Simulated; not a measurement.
# How well the gap of GeH6CI3N (CH3NH3GeI3) can be computed

Aim: a best estimate of the quasiparticle gap of GeH6CI3N (CH3NH3GeI3), with each correction and its cost laid out.

Program: an electronic-structure code. Level of theory: density functionals, hybrids, G0W0, plane waves, PAW. Results are calculated unless marked as measured.

The structure was built from a prototype and need not be the compound's stable phase.

### Step 1. Starting point

The cell holds 12 atoms: 1 C, 1 N, 6 H, 1 Ge and 3 I. Its edges and angles: a = 6.089 Å, b = 6.089 Å, c = 6.089 Å, α = 90.0°, β = 90.0°, γ = 90.0°. It derives from C1Ge1H6I3N1.

The start is a generated structure, not a measured one. Spin-orbit coupling is left out unless a step names it.

### Step 2. Relaxing the structure

Gaps follow bond lengths, so the structure is brought to rest first.

This step: DFT, PBEsol-D3(BJ), plane waves, PAW; PAW set soft_1.

input.yaml reads:

```yaml
crystal:
  lattice:
    - [6.08915, 0.0, 0.0]
    - [0.0, 6.08915, 0.0]
    - [0.0, 0.0, 6.08915]
  atoms:
    - { symbol: C, position: [0.8780953749, 0.99024763, 0.9963428612] }
    - { symbol: "N", position: [0.1219046251, 0.00975237, 0.0036571388] }
    - { symbol: H, position: [0.8331499926, 0.817987115, 0.975985194] }
    - { symbol: H, position: [0.1869890934, 0.9507564522, 0.8595125128] }
    - { symbol: H, position: [0.8152615791, 0.085711836, 0.8583330554] }
    - { symbol: H, position: [0.1643906942, 0.171991001, 0.0228336884] }
    - { symbol: H, position: [0.8091537543, 0.0529062751, 0.1494087104] }
    - { symbol: H, position: [0.1812370643, 0.9198618949, 0.1336323044] }
    - { symbol: Ge, position: [0.5, 0.5, 0.5] }
    - { symbol: I, position: [0.5, 0.5, 0.0] }
    - { symbol: I, position: [0.5, 0.0, 0.5] }
    - { symbol: I, position: [0.0, 0.5, 0.5] }
kpoints:
  mp_grid: { grid: [4, 4, 4] }
hamiltonian:
  xc: pbesol
  dispersion: d3bj
  pseudopotentials: { kind: paw, paw: { folder: soft_1 }, xc_functional: pbe }
scf:
  occupations: { method: fermi_dirac, width: 0.02 }
relax:
  f_tol: 0.02
  max_steps: 100
  cell: {}
output:
  write_density: true
  write_potential: true
  elf: true
  volumetric_format: npy
```

Run with:

```console
dft run input.yaml --threads 2 --pin off --max-ram 92160MiB --backend cuda --events-out ev --progress --plain --runs-dir out --devices 1 --max-vram 13GiB
```

Numbers of over 12 decimals in the logs are rounded to 6 here.

What it wrote:

```text
GPUs: using 1 of 1 available (devices: 1).
Engine: dft, x86_64-unknown-linux-gnu
Pseudopotentials: kind: paw
Pseudopotential: C, paw, valence charge 4, recommended cutoff 420 eV (normal), soft_1/C.paw
Pseudopotential: N, paw, valence charge 5, recommended cutoff 420 eV (normal), soft_1/N.paw
Pseudopotential: H, paw, valence charge 1, recommended cutoff 420 eV (normal), soft_1/H.paw
Pseudopotential: Ge, paw, valence charge 14, recommended cutoff 420 eV (normal), soft_1/Ge.paw
Pseudopotential: I, paw, valence charge 17, recommended cutoff 420 eV (normal), soft_1/I.paw
Functional definition: PBEsol
  exchange = pbesol_x
  correlation = pbesol_c
device memory: the entry about to start is reckoned to put 2.8 GiB on a device that reports 40.1 GiB free (of which the cap on the GPU budget leaves the run 13.0 GiB)
GPU FFT provider: cuFFT
GPU libraries: cuBLAS 13.8.2, cuFFT 12.4.0, cuSOLVER 12.3.4
Crystal: 12 atoms, lattice volume = 225.772 Å³
Basis set: ecut = 420 eV, 4385 PW (Γ), exchange–correlation on 90×90×90 points (8 copies of the dense FFT grid, shifted against one another)
Bands: 52, of which v1, the nominal top of the filled ones, is band 40 counted from 1 (39 counted from 0)
Symmetry: 1 space group operations
Space group: P1 (ITA 1), of the structure as read, at distance tolerance 6.1e-5 Å
k-points: 36 of 64 (time reversal used)
Non-local potential: C, projectors of the file, l = 0: 2, l = 1: 2, l = 2: 1
Non-local potential: N, projectors of the file, l = 0: 2, l = 1: 2, l = 2: 1
Non-local potential: H, projectors of the file, l = 0: 2, l = 1: 1
Non-local potential: Ge, projectors of the file, l = 0: 2, l = 1: 2, l = 2: 3, l = 3: 1
Non-local potential: I, projectors of the file, l = 0: 2, l = 1: 2, l = 2: 2, l = 3: 1
PAW form: soft (Blöchl's): semilocal exchange-correlation on the pseudo side does not see the compensation charge
PAW frozen core: C, regenerated for the run's functional, and the local potential with it (the file was generated under x = pbe(κ = 0.804, μ = 0.219515), c = pbe(β = 0.066725))
PAW frozen core: N, regenerated for the run's functional, and the local potential with it (the file was generated under x = pbe(κ = 0.804, μ = 0.219515), c = pbe(β = 0.066725))
PAW frozen core: Ge, regenerated for the run's functional, and the local potential with it (the file was generated under x = pbe(κ = 0.804, μ = 0.219515), c = pbe(β = 0.066725))
PAW frozen core: I, regenerated for the run's functional, and the local potential with it (the file was generated under x = pbe(κ = 0.804, μ = 0.219515), c = pbe(β = 0.066725))
PAW one-centre angular grid: C, 110 points (default); XC on 64 Gauss nodes
PAW one-centre angular grid: N, 110 points (default); XC on 64 Gauss nodes
[...]
E_band       = -1465.445830
  E_kinetic    = 869.030004
  E_local      = -10162.770422  (includes V_loc(G=0)·N_el)
  E_nonlocal   = 628.744730
  E_hartree    = 4547.626888
  E_xc         = -549.929031
  E_vxc        = -597.257885  (∫ρ·V_xc dr)
  E_paw        = -16299.890176  (= ΣΔE_a)
  E_vpaw       = -1298.433497  (= ΣTr[D̂ρ^β])
  E_aug_tail   = -0.012677  (compensation charges beyond the density's cutoff)
  E_ewald      = -6308.655788
  E_disp       = -1.377267  (pairwise vdW)
  E_core_change = 2.203545  (= ΣΔE_core)
  E_smearing   = -0.000000  (= −TS)
  E_closure    = 0.000000  (closes the sum)
  Σ components = -27275.030196   (vs F -27275.030196, Δ=0.00e0)
--- Forces (eV/Å), atoms counted from 1 ---
  atom   1  C      0.00211685    -0.00236998     0.00539837
  atom   2  N      0.00451984    -0.00263466    -0.01534130
  atom   3  H     -0.00620787     0.00840916     0.00139757
  atom   4  H     -0.00774360     0.00117996     0.01280651
  atom   5  H     -0.00152650    -0.00371863     0.00250746
  atom   6  H      0.00356654    -0.00363993     0.00031183
  atom   7  H      0.00432474    -0.00034268    -0.00933276
  atom   8  H      0.00362634     0.00347934    -0.00013879
  atom   9  Ge    -0.00200536     0.00357889     0.00013723
  atom  10  I     -0.00109329    -0.00210259     0.00061910
  atom  11  I     -0.00438358     0.00125041     0.00179473
  atom  12  I      0.00480680    -0.00308966    -0.00015849
  max |Σ_I F_I| component: 1.46e-6 eV/Å
--- Stress (GPa, compression-positive) ---
       -0.019048       0.016014       0.003457
        0.016013      -0.021464       0.008390
        0.003458       0.008389      -0.024078
  P = ⅓ Tr σ = -0.0215 GPa (-0.215 kbar)
--- Band table (eV; the first three rows and the last of 36) ---
  k-point 0: bands = [... 36 lower, 3.2729, 3.3070, 3.4216, 3.6635, 8.0161, 8.4433, 8.9632, 9.0771, ... 8 higher]
  k-point 1: bands = [... 36 lower, 3.0389, 3.1625, 3.4476, 3.6234, 8.1337, 8.4293, 8.7527, 9.3946, ... 8 higher]
  k-point 2: bands = [... 36 lower, 3.1001, 3.2550, 3.5633, 3.9046, 6.5471, 8.4304, 9.4533, 9.7685, ... 8 higher]
  k-point 35: bands = [... 36 lower, 3.7258, 3.9662, 3.9845, 4.9897, 5.8582, 5.9510, 6.2014, 8.7638, ... 8 higher]
--- Relaxed structure (40 steps of the walk, 35 accepted, 2 SCFs on fresh bases) ---
  F+E_penalty+E_count = -27275.03019577 eV   max|allowed force component| = 1.534e-2 eV/Å   (the final SCF, on the basis selected at the relaxed cell)
  cell:  # Å, volume = 203.7430 Å³
    - [5.863071, 0.289611, 0.061845]
    - [0.289611, 5.941425, 0.091408]
    - [0.061845, 0.091408, 5.864889]
  atoms:
    - { symbol: C, position: [0.928206, 0.913402, 0.984622] }
    - { symbol: N, position: [0.076455, 0.097647, 0.00855873] }
    - { symbol: H, position: [1.036985, 0.753123, 0.970694] }
    - { symbol: H, position: [0.185217, 1.110571, 0.866565] }
    - { symbol: H, position: [0.826385, -0.052910, 0.830097] }
    - { symbol: H, position: [-0.021063, 0.252061, 0.024931] }
    - { symbol: H, position: [0.814493, -0.092948, 0.135490] }
    - { symbol: H, position: [0.179059, 1.072393, 0.152375] }
    - { symbol: Ge, position: [0.518691, 0.516419, 0.530789] }
    - { symbol: I, position: [0.514950, 0.469852, 0.00101979] }
    - { symbol: I, position: [0.445921, -0.016831, 0.501931] }
    - { symbol: I, position: [-0.015117, 0.476435, 0.492633] }
[key lines of the parts left out:]
SCF converged after 6 iterations
Free energy (F): -27275.030196 eV
Fermi energy:    5.423879 eV
```

The job ended after 3.2 min (1 × NVIDIA H100 80GB HBM3 (shared by 6 runs) with 2 threads of AMD EPYC 7R13 (Zen 3), shared host; peak memory 1 GiB).

The steps of the relaxation (22 of 42):

```tsv
step	energy less that of the first step (eV)	largest force component (eV/Å)	pressure (GPa)	volume (Å³)
1	0.0000	1.2095	-1.59	225.77
3	-0.2925	0.5516	0.24	202.72
5	-0.2569	1.2884	0.74	203.47
7	-0.3660	0.3431	-0.05	206.64
9	-0.3857	0.2929	-0.24	208.15
11	-0.3891	0.6287	0.63	202.17
13	-0.4103	0.2527	-0.19	205.21
15	-0.4202	0.2785	-0.27	205.14
17	-0.4292	0.0728	-0.04	205.74
19	-0.4319	0.0288	-0.01	204.99
21	-0.4327	0.1476	-0.19	204.67
22	-0.4336	0.0122	0.01	204.83
24	-0.4341	0.0126	-0.02	204.81
26	-0.4346	0.0508	-0.08	204.62
28	-0.4349	0.0200	-0.01	204.67
30	-0.4352	0.0128	-0.02	204.53
32	-0.4281	0.0232	-0.03	203.98
34	-0.4288	0.0452	0.02	203.52
36	-0.4272	0.1650	-0.28	203.96
38	-0.4300	0.0361	-0.03	203.77
40	-0.4304	0.0153	-0.02	203.66
42*	-0.4300	0.0153	-0.02	203.74
```

Relaxation steps marked * repeat the geometry before them on a plane-wave basis chosen anew for their cell, so energy and pressure can jump there. Other such steps can lie between the rows shown. Relaxation steps 5, 11, 21, 23, 36 were tried and not accepted.

```tsv
cell as run	before	after	change
a (Å)	6.089	5.871	-3.6 %
b (Å)	6.089	5.949	-2.3 %
c (Å)	6.089	5.866	-3.7 %
α (°)	90.00	88.20	-2.0 %
β (°)	90.00	88.75	-1.4 %
γ (°)	90.00	84.37	-6.3 %
volume (Å³/atom)	18.81	16.98	-9.8 %
```

The atoms that moved most (Å, as changes of fractional coordinates times the final cell):

```tsv
atom	dx	dy	dz	length
H3	1.176	-0.327	-0.024	1.221
H6	-1.064	0.422	0.008	1.145
H4	0.036	0.950	0.056	0.952
H8	0.033	0.907	0.124	0.916
H7	-0.012	-0.866	-0.095	0.872
H5	0.023	-0.823	-0.178	0.842
N2	-0.241	0.510	0.034	0.565
C1	0.271	-0.443	-0.073	0.524
```

Final coordinates:

```cif
data_structure
_symmetry_space_group_name_H-M 'P 1'
_symmetry_Int_Tables_number 1
_cell_length_a 5.8705
_cell_length_b 5.9492
_cell_length_c 5.8659
_cell_angle_alpha 88.198
_cell_angle_beta 88.749
_cell_angle_gamma 84.373
_cell_volume 203.74
loop_
_atom_site_label
_atom_site_type_symbol
_atom_site_fract_x
_atom_site_fract_y
_atom_site_fract_z
_atom_site_occupancy
C1 C 0.92821 0.91340 0.98462 1
N2 N 0.07645 0.09765 0.00856 1
H3 H 0.03699 0.75312 0.97069 1
H4 H 0.18522 0.11057 0.86657 1
H5 H 0.82639 0.94709 0.83010 1
H6 H 0.97894 0.25206 0.02493 1
H7 H 0.81449 0.90705 0.13549 1
H8 H 0.17906 0.07239 0.15237 1
Ge9 Ge 0.51869 0.51642 0.53079 1
I10 I 0.51495 0.46985 0.00102 1
I11 I 0.44592 0.98317 0.50193 1
I12 I 0.98488 0.47643 0.49263 1
```

### Step 3. PBEsol bands

The cheap functional maps the bands first; the places of the edges decide which points the dearer methods must see.

This step: DFT, PBEsol, plane waves, PAW; PAW set soft_1.

input.yaml reads:

```yaml
crystal:
  lattice:
    - [5.8630711863, 0.2896105377, 0.0618450382]
    - [0.2896105377, 5.9414246786, 0.091408338]
    - [0.0618450382, 0.091408338, 5.8648889541]
  atoms:
    - { symbol: C, position: [0.9282061927, 0.9134021167, 0.9846224898] }
    - { symbol: "N", position: [0.0764546859, 0.097646897, 0.0085587277] }
    - { symbol: H, position: [1.0369851614, 0.7531233599, 0.9706938083] }
    - { symbol: H, position: [0.1852165616, 1.1105705405, 0.8665654291] }
    - { symbol: H, position: [0.8263853188, -0.0529096915, 0.8300969694] }
    - { symbol: H, position: [-0.0210627329, 0.2520612321, 0.0249310054] }
    - { symbol: H, position: [0.8144927943, -0.0929478115, 0.1354900582] }
    - { symbol: H, position: [0.1790586382, 1.0723934485, 0.1523746068] }
    - { symbol: Ge, position: [0.518690855, 0.5164188802, 0.5307891582] }
    - { symbol: I, position: [0.5149504902, 0.4698515314, 0.0010197888] }
    - { symbol: I, position: [0.4459210691, -0.0168305148, 0.5019309052] }
    - { symbol: I, position: [-0.0151168563, 0.4764345857, 0.4926325186] }
kpoints:
  mp_grid: { grid: [4, 4, 4] }
  band_path:
    path:
      - [[0.0, 0.0, 0.0], [0.5, 0.0, 0.0], [0.5, 0.5, 0.0], [0.0, 0.0, 0.0], [0.5, 0.5, 0.5], [0.5, 0.0, 0.0]]
      - [[0.5, 0.5, 0.0], [0.5, 0.5, 0.5]]
    npoints: 10
hamiltonian:
  xc: pbesol
  pseudopotentials: { kind: paw, paw: { folder: soft_1 }, xc_functional: pbe }
scf:
  occupations: { method: fermi_dirac, width: 0.02 }
  n_extra_bands: 8
output:
  eigenvalues: true
  forces: true
  stress: true
  write_density: true
  write_potential: true
  elf: true
  volumetric_format: npy
```

What it wrote:

```text
[...]
GPUs: using 1 of 1 available (devices: 1).
[...]
GPU FFT provider: cuFFT
GPU libraries: cuBLAS 13.8.2, cuFFT 12.4.0, cuSOLVER 12.3.4
Crystal: 12 atoms, lattice volume = 203.743 Å³
Basis set: ecut = 420 eV, 3977 PW (Γ), exchange–correlation on 80×80×80 points (8 copies of the dense FFT grid, shifted against one another)
Bands: 48, of which v1, the nominal top of the filled ones, is band 40 counted from 1 (39 counted from 0)
Symmetry: 1 space group operations
[...]
k-points: 36 of 64 (time reversal used)
[...]
GPU buffer pool allocated for 64000 grid points (all kernels)
[...]
SCF iter   1: F=—  HF=-27276.715306 eV  |F-HF|=—  |Δ(HF+E_count)|=         —  Δρ=6.61e-2  dr2=9.56e0  ethr=3.10e-3  ⟨swp⟩=8.8  Hψ=7741  notcnv=0
[...]
SCF iter  10: F=-27273.652929 eV  HF=-27273.652929 eV  |F-HF|=1.25e-8  |Δ(HF+E_count)|=   2.17e-7  Δρ=2.04e-6  dr2=1.31e-8  ethr=1.25e-10  ⟨swp⟩=21.9  Hψ=16355  notcnv=0
SCF 1 converged in 10 iterations: F = -27273.652929 eV  dr2 = 1.31e-8
[...]
NSCF: frozen V_eff on 62 k-points
SCF converged after 10 iterations
Free energy (F): -27273.652929 eV
[...]
Internal energy: -27273.652929 eV  (E = F + TS)
E sigma→0 (E₀):  -27273.652929 eV
Fermi energy:    5.423878 eV
[...]
--- Forces (eV/Å), atoms counted from 1 ---
  atom   1  C      0.00036857    -0.00437477     0.00469769
  atom   2  N      0.00674357     0.00108809    -0.01533160
  atom   3  H     -0.00585760     0.00800595     0.00104007
  atom   4  H     -0.00666371     0.00210843     0.01141642
  atom   5  H     -0.00226808    -0.00384213     0.00182690
  atom   6  H      0.00325873    -0.00289965     0.00036099
  atom   7  H      0.00360595    -0.00106042    -0.00850752
  atom   8  H      0.00482793     0.00418300     0.00127144
  atom   9  Ge    -0.00498447     0.00043760    -0.00262811
  atom  10  I     -0.00119172    -0.00185060     0.00126471
  atom  11  I     -0.00309524     0.00140553     0.00306746
  atom  12  I      0.00525024    -0.00318594     0.00150568
  max |Σ_I F_I| component: 1.59e-5 eV/Å
--- Stress (GPa, compression-positive) ---
        1.098893       0.011909       0.002785
        0.011909       1.092641       0.007782
        0.002785       0.007782       1.087258
  P = ⅓ Tr σ = 1.0929 GPa (10.929 kbar)
--- Band table (eV; the first three rows and the last of 36) ---
  k-point 0: bands = [... 36 lower, 3.2729, 3.3070, 3.4216, 3.6635, 8.0161, 8.4433, 8.9632, 9.0771, ... 4 higher]
  k-point 1: bands = [... 36 lower, 3.0389, 3.1625, 3.4475, 3.6234, 8.1337, 8.4292, 8.7527, 9.3946, ... 4 higher]
  k-point 2: bands = [... 36 lower, 3.1001, 3.2550, 3.5633, 3.9046, 6.5471, 8.4304, 9.4532, 9.7685, ... 4 higher]
  k-point 35: bands = [... 36 lower, 3.7258, 3.9662, 3.9844, 4.9897, 5.8582, 5.9510, 6.2015, 8.7639, ... 4 higher]
```

It took 12 s on 1 × NVIDIA H100 80GB HBM3 (shared by 6 runs) with 2 threads; peak memory 1.1 GiB; 13 s of CPU time.

The column dr2 measures how far the density is from self-consistency, as an energy; F and HF (Harris–Foulkes) agree once it is small.

This step gave:

- pressure: 1.093 GPa
- filled bands: 40
- gap: 0.8422 eV
- valence top at: R
- conduction bottom at: k = (0.500, 0.500, 0.450)
- least direct gap: 0.8685 eV

The gap is indirect, with the least direct gap 0.03 eV higher.

The electronic bands at the labelled points (eV, zero at the top of the highest nominally filled band):

```tsv
point	band 37	band 38	band 39	band 40	band 41	band 42	band 43	band 44
Γ	-1.72	-1.68	-1.57	-1.33	3.03	3.45	3.97	4.09
halfway	-1.83	-1.71	-1.62	-1.52	3.23	3.62	3.78	4.25
X	-2.08	-1.79	-1.62	-0.97	1.68	3.82	3.95	4.61
halfway	-1.96	-1.77	-1.41	-0.83	1.51	3.04	4.25	4.40
M	-2.09	-1.98	-0.95	-0.53	1.24	1.60	4.50	4.59
halfway	-1.86	-1.75	-1.47	-1.17	2.82	3.26	3.64	4.23
Γ	-1.72	-1.68	-1.57	-1.33	3.03	3.45	3.97	4.09
halfway	-1.87	-1.47	-1.32	-1.18	2.68	2.96	3.32	3.93
R	-1.26	-1.02	-1.01	0.00	0.87	0.96	1.21	3.77
halfway	-1.63	-1.42	-1.38	-0.78	1.38	2.83	3.13	4.27
X	-2.08	-1.79	-1.62	-0.97	1.68	3.82	3.95	4.61
jump to M	-2.09	-1.98	-0.95	-0.53	1.24	1.60	4.50	4.59
halfway	-1.59	-1.41	-0.98	-0.44	1.06	1.42	3.07	4.09
R	-1.26	-1.02	-1.01	0.00	0.87	0.96	1.21	3.77
```

ELF in the ab plane at fractional z = 0.001, with atoms of C and N and H and I within 0.2 Å of it. It is the smooth field of the valence electrons, not physical close to the nuclei.

Ten even steps from '_' (0.00) to '@' (0.99), each cell a mean:
```
****--::..____________--****--::
**++::________________::++**::::
@@%%++________....____..--==++##
@@@@%%..__::==++++--..____::++@@
@@@@**....++########++::____--%%
##**::__==######**####**::____==
..____::**##**==--++####++..____
______--####++::--::++####--____
______--####++::==::==####--____
::____..**##**--::--++##**::__::
%%==____--####**++**####++..--%%
@@##--____--##########**::__**@@
@@##++--____--******++::____++@@
**--++**::____..::::..______--##
++..++##==______________..::--##
%%****++--____________::==++==##
```
Columns run along a (5.9 Å), rows up along b (5.9 Å). Atoms in or near the plane, at fractional coordinates: C at (0.93, 0.91), N at (0.08, 0.10), H at (0.04, 0.75), H at (0.98, 0.25), I at (0.51, 0.47).

Valence density in the ab plane at fractional z = 0.001, with atoms of C and N and H and I within 0.2 Å of it. It is the smooth field of the valence electrons, not physical close to the nuclei.

Values in e/Å³, 16 rows by 16 columns, each cell a mean:
```
 1  1  0  0  0  0  0  0  0  0  0  0  0  1  2  2
 1  1  0  0  0  0  0  0  0  0  0  0  0  1  2  2
 2  1  0  0  0  0  0  0  0  0  0  0  0  1  1  2
 1  1  0  0  0  0  0  0  0  0  0  0  0  0  0  1
 1  0  0  0  0  0  0  0  0  0  0  0  0  0  0  0
 0  0  0  0  0  0  0  1  1  1  0  0  0  0  0  0
 0  0  0  0  0  0  1  3  4  2  1  0  0  0  0  0
 0  0  0  0  0  1  2  8 12  8  2  0  0  0  0  0
 0  0  0  0  0  1  2  9 14 10  3  1  0  0  0  0
 0  0  0  0  0  0  1  4  7  5  1  0  0  0  0  0
 0  0  0  0  0  0  0  1  1  1  1  0  0  0  0  0
 1  1  0  0  0  0  0  0  0  0  0  0  0  0  0  1
 2  2  1  0  0  0  0  0  0  0  0  0  0  0  0  1
 3  3  2  1  0  0  0  0  0  0  0  0  0  0  0  1
 3  3  3  1  0  0  0  0  0  0  0  0  0  0  0  1
 2  2  2  1  0  0  0  0  0  0  0  0  0  1  1  1
```
Columns run along a (5.9 Å), rows up along b (5.9 Å). Atoms in or near the plane, at fractional coordinates: C at (0.93, 0.91), N at (0.08, 0.10), H at (0.04, 0.75), H at (0.98, 0.25), I at (0.51, 0.47).

[end of part 1 of 3]

[Paths, hosts, dates, memory and timing lines, banners, echoed tables and standing remarks are left out of the program output.]

[Logs are printed without paths, hosts, clocks, repeated set-up lines and the standing remarks that a program may print on its own settings, such as how far it seeks lower states.]

[Runs of the session that timed out or met a known fault of the program may be left out.]

[Cells called generated may have been cut or substituted from an entry of the Crystallography Open Database or the Materials Project.]

[Hosts, paths, dates, database ids (printed as entryN), source tags and the programs' standing remarks are cut or masked in the printed files.]
